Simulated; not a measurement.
# How the conductance of ZrN/ZnO/ZrN changes with thickness, part 3 of 3

How fast does the current through ZrN/ZnO/ZrN fall with each added layer? Both electrodes are ZrN rock salt(111); the barrier is ZnO wurtzite(0001) (whole bilayers). In the first transport cell, after relaxation, the nearest pair of electrode and barrier is Zr–O at 2.08 Å, along the normal, at the lower face and Zr–Zn at 2.98 Å, at a slant, at the upper one. All share a net of side 3.29 Å, which strains the lower electrode by +1.1 % and the barrier by +0.0 %, against typed lattice constants near PBE's. The first steps treat the bulk electrodes alone.

PBE DFT, plane waves, PAW files (the session's first sound run).

So far, transmission at the Fermi level (a spin, zone mean): step 4 (the open system: T(E)) 0.0177; step 5 (conductance on a fine mesh, atomic planes in the barrier 4, gap between the …) 0.0285; step 6 (conductance, 38 atoms) 0.0133; step 8 (conductance on a fine mesh, atomic planes in the barrier 16, gap between the …) 0.00362. Also channels of the lower lead: step 4 1.38; step 6 1.39.

**9. The series together**

Times are for 4 threads of Arm Neoverse V1, shared host. The runs compared:

```tsv
no.	gap between the electrodes (Å)	junction conductance (S/m²)	resistance-area product beyond the leads (Ω um²)	time	memory (GiB)
1	7.8	2.40e13	0.04087	4.8 min	3.0
2	13.14	1.14e13	0.08675	5.4 min	3.5
3	18.48	6.11e12	0.1628	7.1 min	4.1
4	23.81	1.82e12	0.5472	8.2 min	4.7
```

The runs together. Transmission, zone mean against energy, zero at the Fermi level:

```tsv
energy (eV)	7.8	13.14	18.48	23.81
-0.260	0.0204	0.00193	3.1e-4	5.8e-4
-0.223	0.0219	0.00234	4.7e-4	8.9e-5
-0.185	0.0220	0.00147	9.8e-4	1.6e-4
-0.147	0.0221	0.00352	0.00244	9.7e-4
-0.110	0.0236	0.00458	0.00478	0.00197
-0.072	0.0251	0.00844	0.00556	0.00118
-0.035	0.0303	0.0116	0.00596	0.00167
0.003	0.0285	0.0133	0.00709	0.00362
0.040	0.0324	0.0139	0.00652	0.00197
0.077	0.0315	0.0265	0.00963	0.00271
0.115	0.0335	0.0289	0.00876	0.00269
0.152	0.0366	0.0298	0.00789	0.00260
0.190	0.0364	0.0296	0.00836	0.00297
0.228	0.0372	0.0316	0.00865	0.00281
0.265	0.0394	0.0426	0.0105	0.00336
```

**10. Decay with thickness**

This step: Fit of the logarithm of the conductance against the barrier's thickness, from PBE DFT, plane waves, PAW files.

No new run: the logarithm is fitted against the thickness.

Numbers from this step:

```yaml
decay_constant_of_the_conductance: 0.16 Å⁻¹
r_m_s_misfit_of_ln_g: 0.14
```

From the end points alone, β = ln(2.4e+13 / 1.82e+12) / 16.01 Å = 2.57 / 16.01 Å = 0.16 Å⁻¹. One end point carries an error estimate of 47 %; a factor of 1.5 on it would move β by 0.02 Å⁻¹.

**11. A repeat with changed settings, 38 atoms**

This step: PBE DFT, plane waves, PAW files; ballistic transmission by layer matching between semi-infinite leads; changed: output.transmission.leads = [[0, 19], [1, 37]].

System of this step: ZrN/ZnO/ZrN. The cell holds 38 atoms: 16 Zr, 14 N, 4 O and 4 Zn. Its edges and angles: a = 3.290 Å, b = 3.290 Å, c = 63.501 Å, α = 90.0°, β = 90.0°, γ = 120.0°. Regions: left electrode, 15 atoms (8 Zr and 7 N); barrier, 8 atoms (4 O and 4 Zn); right electrode, 15 atoms (8 Zr and 7 N). Vacuum lies along c.

The setting was drawn as a possible misstep, on purpose. Where the input is shown as a difference, that is against the step before, not the twin.

The input, input.yaml:

```yaml
crystal:
  lattice:
    - [3.29, 0.0, 0.0]
    - [-1.645, 2.8492235785, 0.0]
    - [0.0, 0.0, 63.501116907]
  atoms:
    - { symbol: Zr, position: [0.33333333, 0.66666667, 0.1102342816] }
    - { symbol: "N", position: [0.66666667, 0.33333333, 0.1309110081] }
    - { symbol: Zr, position: [0.0, 0.0, 0.1515877346] }
    - { symbol: "N", position: [0.33333333, 0.66666667, 0.1722644611] }
    - { symbol: Zr, position: [0.66666667, 0.33333333, 0.1929411876] }
    - { symbol: "N", position: [0.0, 0.0, 0.2136179142] }
    - { symbol: Zr, position: [0.33333333, 0.66666667, 0.2342946407] }
    - { symbol: "N", position: [0.66666667, 0.33333333, 0.2549713672] }
    - { symbol: Zr, position: [0.0, 0.0, 0.2756480937] }
    - { symbol: "N", position: [0.33333333, 0.66666667, 0.2963248202] }
    - { symbol: Zr, position: [0.66666667, 0.33333333, 0.3170015468] }
    - { symbol: "N", position: [0.0, 0.0, 0.3376782733] }
    - { symbol: Zr, position: [0.33333333, 0.66666667, 0.3583549998] }
    - { symbol: "N", position: [0.66666667, 0.33333333, 0.3790317263] }
    - { symbol: Zr, position: [0.0, 0.0, 0.3966103954] }
    - { symbol: O, position: [0.0, 0.0, 0.429358026] }
    - { symbol: Zn, position: [0.33333333, 0.66666667, 0.4402014001] }
    - { symbol: O, position: [0.33333333, 0.66666667, 0.4709120413] }
    - { symbol: Zn, position: [0.0, 0.0, 0.4821368162] }
    - { symbol: O, position: [0.0, 0.0, 0.5130476911] }
    - { symbol: Zn, position: [0.33333333, 0.66666667, 0.5240389526] }
    - { symbol: O, position: [0.33333333, 0.66666667, 0.5549876704] }
    - { symbol: Zn, position: [0.0, 0.0, 0.5673838118] }
    - { symbol: Zr, position: [0.33333333, 0.66666667, 0.6034767634] }
    - { symbol: "N", position: [0.66666667, 0.33333333, 0.6209682737] }
    - { symbol: Zr, position: [0.0, 0.0, 0.6416450002] }
    - { symbol: "N", position: [0.33333333, 0.66666667, 0.6623217267] }
    - { symbol: Zr, position: [0.66666667, 0.33333333, 0.6829984532] }
    - { symbol: "N", position: [0.0, 0.0, 0.7036751798] }
    - { symbol: Zr, position: [0.33333333, 0.66666667, 0.7243519063] }
    - { symbol: "N", position: [0.66666667, 0.33333333, 0.7450286328] }
    - { symbol: Zr, position: [0.0, 0.0, 0.7657053593] }
    - { symbol: "N", position: [0.33333333, 0.66666667, 0.7863820858] }
    - { symbol: Zr, position: [0.66666667, 0.33333333, 0.8070588124] }
    - { symbol: "N", position: [0.0, 0.0, 0.8277355389] }
    - { symbol: Zr, position: [0.33333333, 0.66666667, 0.8484122654] }
    - { symbol: "N", position: [0.66666667, 0.33333333, 0.8690889919] }
    - { symbol: Zr, position: [0.0, 0.0, 0.8897657184] }
kpoints:
  mp_grid: { grid: [12, 12, 1] }
scf:
  occupations: { method: fermi_dirac, width: 0.1 }
  max_iter: 150
hamiltonian:
  xc: pbe
output:
  transmission:
    kmesh: [12, 12]
    e_range: [-2, 3]
    de: 0.1
    leads: [[0, 19], [1, 37]]
  dos: { projected: true, e_range: [-6, 5], de: 0.05 }
  write_potential: true
  write_density: true
  volumetric_format: npy
```

Run with:

```sh
$ dft run input.yaml --threads 4 --pin off --max-ram 12288MiB --backend cpu --events-out ev --progress --plain --runs-dir out
```

Run time: 0.07 s. Hardware: 4 threads of Arm Neoverse V1, shared host; peak memory 0.11 GiB.

The program refused the input before any cycle.

The program's message: “Error: inconsistent input (output.transmission.leads, crystal): the sites of the lead [0, 19] differ in their species, or no multiple of their step up to half the cell repeats the moments and Hubbard …”

The change that led to it: output.transmission.leads = [[0, 19], [1, 37]].

**12. A repeat with changed settings, 34 atoms**

This step: PBE DFT, plane waves, PAW files; ballistic transmission by layer matching between semi-infinite leads; changed: output.transmission.kmesh = [15, 15], output.transmission.temperature = 900.0.

System of this step: ZrN/ZnO/ZrN. The cell holds 34 atoms: 16 Zr, 14 N, 2 O and 2 Zn. Its edges and angles: a = 3.290 Å, b = 3.290 Å, c = 58.162 Å, α = 90.0°, β = 90.0°, γ = 120.0°. Regions: left electrode, 15 atoms (8 Zr and 7 N); barrier, 4 atoms (2 O and 2 Zn); right electrode, 15 atoms (8 Zr and 7 N). Vacuum lies along c.

This run repeats an earlier one, its twin (the conductance run, 4 atomic planes between the electrodes), with two settings changed (output.transmission.kmesh, output.transmission.temperature; files written aside). It is meant to test whether the mesh across the current is converged and how the leads' temperature enters. Where the input is shown as a difference, that is against the step before, not the twin.

The input, input.yaml:

```yaml
crystal:
  lattice:
    - [3.29, 0.0, 0.0]
    - [-1.645, 2.8492235785, 0.0]
    - [0.0, 0.0, 58.1622205552]
  atoms:
    - { symbol: Zr, position: [0.33333333, 0.66666667, 0.120353039] }
    - { symbol: "N", position: [0.66666667, 0.33333333, 0.1429277484] }
    - { symbol: Zr, position: [0.0, 0.0, 0.1655024579] }
    - { symbol: "N", position: [0.33333333, 0.66666667, 0.1880771673] }
    - { symbol: Zr, position: [0.66666667, 0.33333333, 0.2106518767] }
    - { symbol: "N", position: [0.0, 0.0, 0.2332265861] }
    - { symbol: Zr, position: [0.33333333, 0.66666667, 0.2558012955] }
    - { symbol: "N", position: [0.66666667, 0.33333333, 0.2783760049] }
    - { symbol: Zr, position: [0.0, 0.0, 0.3009507144] }
    - { symbol: "N", position: [0.33333333, 0.66666667, 0.3235254238] }
    - { symbol: Zr, position: [0.66666667, 0.33333333, 0.3461001332] }
    - { symbol: "N", position: [0.0, 0.0, 0.3686748426] }
    - { symbol: Zr, position: [0.33333333, 0.66666667, 0.391249552] }
    - { symbol: "N", position: [0.66666667, 0.33333333, 0.4138242614] }
    - { symbol: Zr, position: [0.0, 0.0, 0.4330165328] }
    - { symbol: O, position: [0.0, 0.0, 0.4687701732] }
    - { symbol: Zn, position: [0.33333333, 0.66666667, 0.4806088953] }
    - { symbol: O, position: [0.33333333, 0.66666667, 0.5141385646] }
    - { symbol: Zn, position: [0.0, 0.0, 0.5276725875] }
    - { symbol: Zr, position: [0.33333333, 0.66666667, 0.5670786266] }
    - { symbol: "N", position: [0.66666667, 0.33333333, 0.5861757386] }
    - { symbol: Zr, position: [0.0, 0.0, 0.608750448] }
    - { symbol: "N", position: [0.33333333, 0.66666667, 0.6313251574] }
    - { symbol: Zr, position: [0.66666667, 0.33333333, 0.6538998668] }
    - { symbol: "N", position: [0.0, 0.0, 0.6764745762] }
    - { symbol: Zr, position: [0.33333333, 0.66666667, 0.6990492856] }
    - { symbol: "N", position: [0.66666667, 0.33333333, 0.7216239951] }
    - { symbol: Zr, position: [0.0, 0.0, 0.7441987045] }
    - { symbol: "N", position: [0.33333333, 0.66666667, 0.7667734139] }
    - { symbol: Zr, position: [0.66666667, 0.33333333, 0.7893481233] }
    - { symbol: "N", position: [0.0, 0.0, 0.8119228327] }
    - { symbol: Zr, position: [0.33333333, 0.66666667, 0.8344975421] }
    - { symbol: "N", position: [0.66666667, 0.33333333, 0.8570722516] }
    - { symbol: Zr, position: [0.0, 0.0, 0.879646961] }
kpoints:
  mp_grid: { grid: [12, 12, 1] }
scf:
  occupations: { method: fermi_dirac, width: 0.1 }
  max_iter: 150
hamiltonian:
  xc: pbe
output:
  transmission:
    kmesh: [15, 15]
    e_range: [-0.26, 0.27]
    de: 0.0375
    leads: [[6, 8], [26, 28]]
    temperature: 900.0
```

It took 2.8 min on 4 threads; peak memory 3 GiB.

Residual by cycle:

cycle, log10 residual and a bar from the least value:
```
        1        2.0 ##############################
        2        0.3 #########################
        3       -2.1 #################
        4       -2.6 ################
        5       -2.8 ###############
        6       -4.1 ###########
        7       -5.1 ########
        8       -5.7 ######
        9       -6.4 ####
       10       -7.0 ##
       11       -7.7
```

The run finished with changed settings (output.transmission.kmesh = [15, 15] and output.transmission.temperature = 900.0); it serves as a test.

The transmission at the Fermi level, both spins, is 0.0637 against 0.0570 in the twin: a change of +12 %, at 0.62 times the CPU time.

Side by side:

```tsv
quantity	this run	sound run	difference
transmission at the Fermi level (a spin, zone mean)	0.031850	0.028488	0.00336
channels of the lower lead	1.4	1.3867	0.0133
channels of the upper lead	1.4	1.3867	0.0133
```

One result that differs is the transmission at the Fermi level (a spin, zone mean), 0.0319 against 0.0285.

**13. Outcome**

```
1/G at 7.8 Å gap  : 0.0418 Ω um²
1/G at 23.8 Å gap : 0.548 Ω um²
decay constant β  : 0.16 Å⁻¹
```

In words: A fit of ln G against d gives β = 0.16 Å⁻¹, and step by step the slopes are 0.14, 0.12 and 0.23 Å⁻¹. They differ by more than a fifth, so the fit is an average; how much of this is a real bend and how much error of the runs wasn't traced. At the Fermi level the layers of the barrier in the wide-window run (8 planes) hold from 0.012 to 0.15 states an eV and atom. The program's largest error estimate on these conductances is 63 %, from the leads' potential steps, in the run that gave 1.1e13 S/m². In 4 of these 4 runs a lead's potential steps by more than 25 meV, which the program flags as too much. No spin-orbit coupling, phonons, disorder or image charges enter; the interfaces are ordered, one cell wide and lattice-matched by strain. Semilocal gaps are too small, which can bring a band edge of the barrier nearer to the Fermi level than it is.

[Logs are printed without paths, hosts, clocks, repeated set-up lines and the standing remarks that a program may print on its own settings, such as how far it seeks lower states.]

[Hosts, paths, dates, database ids (printed as entryN), source tags and the programs' standing remarks are cut or masked in the printed files.]
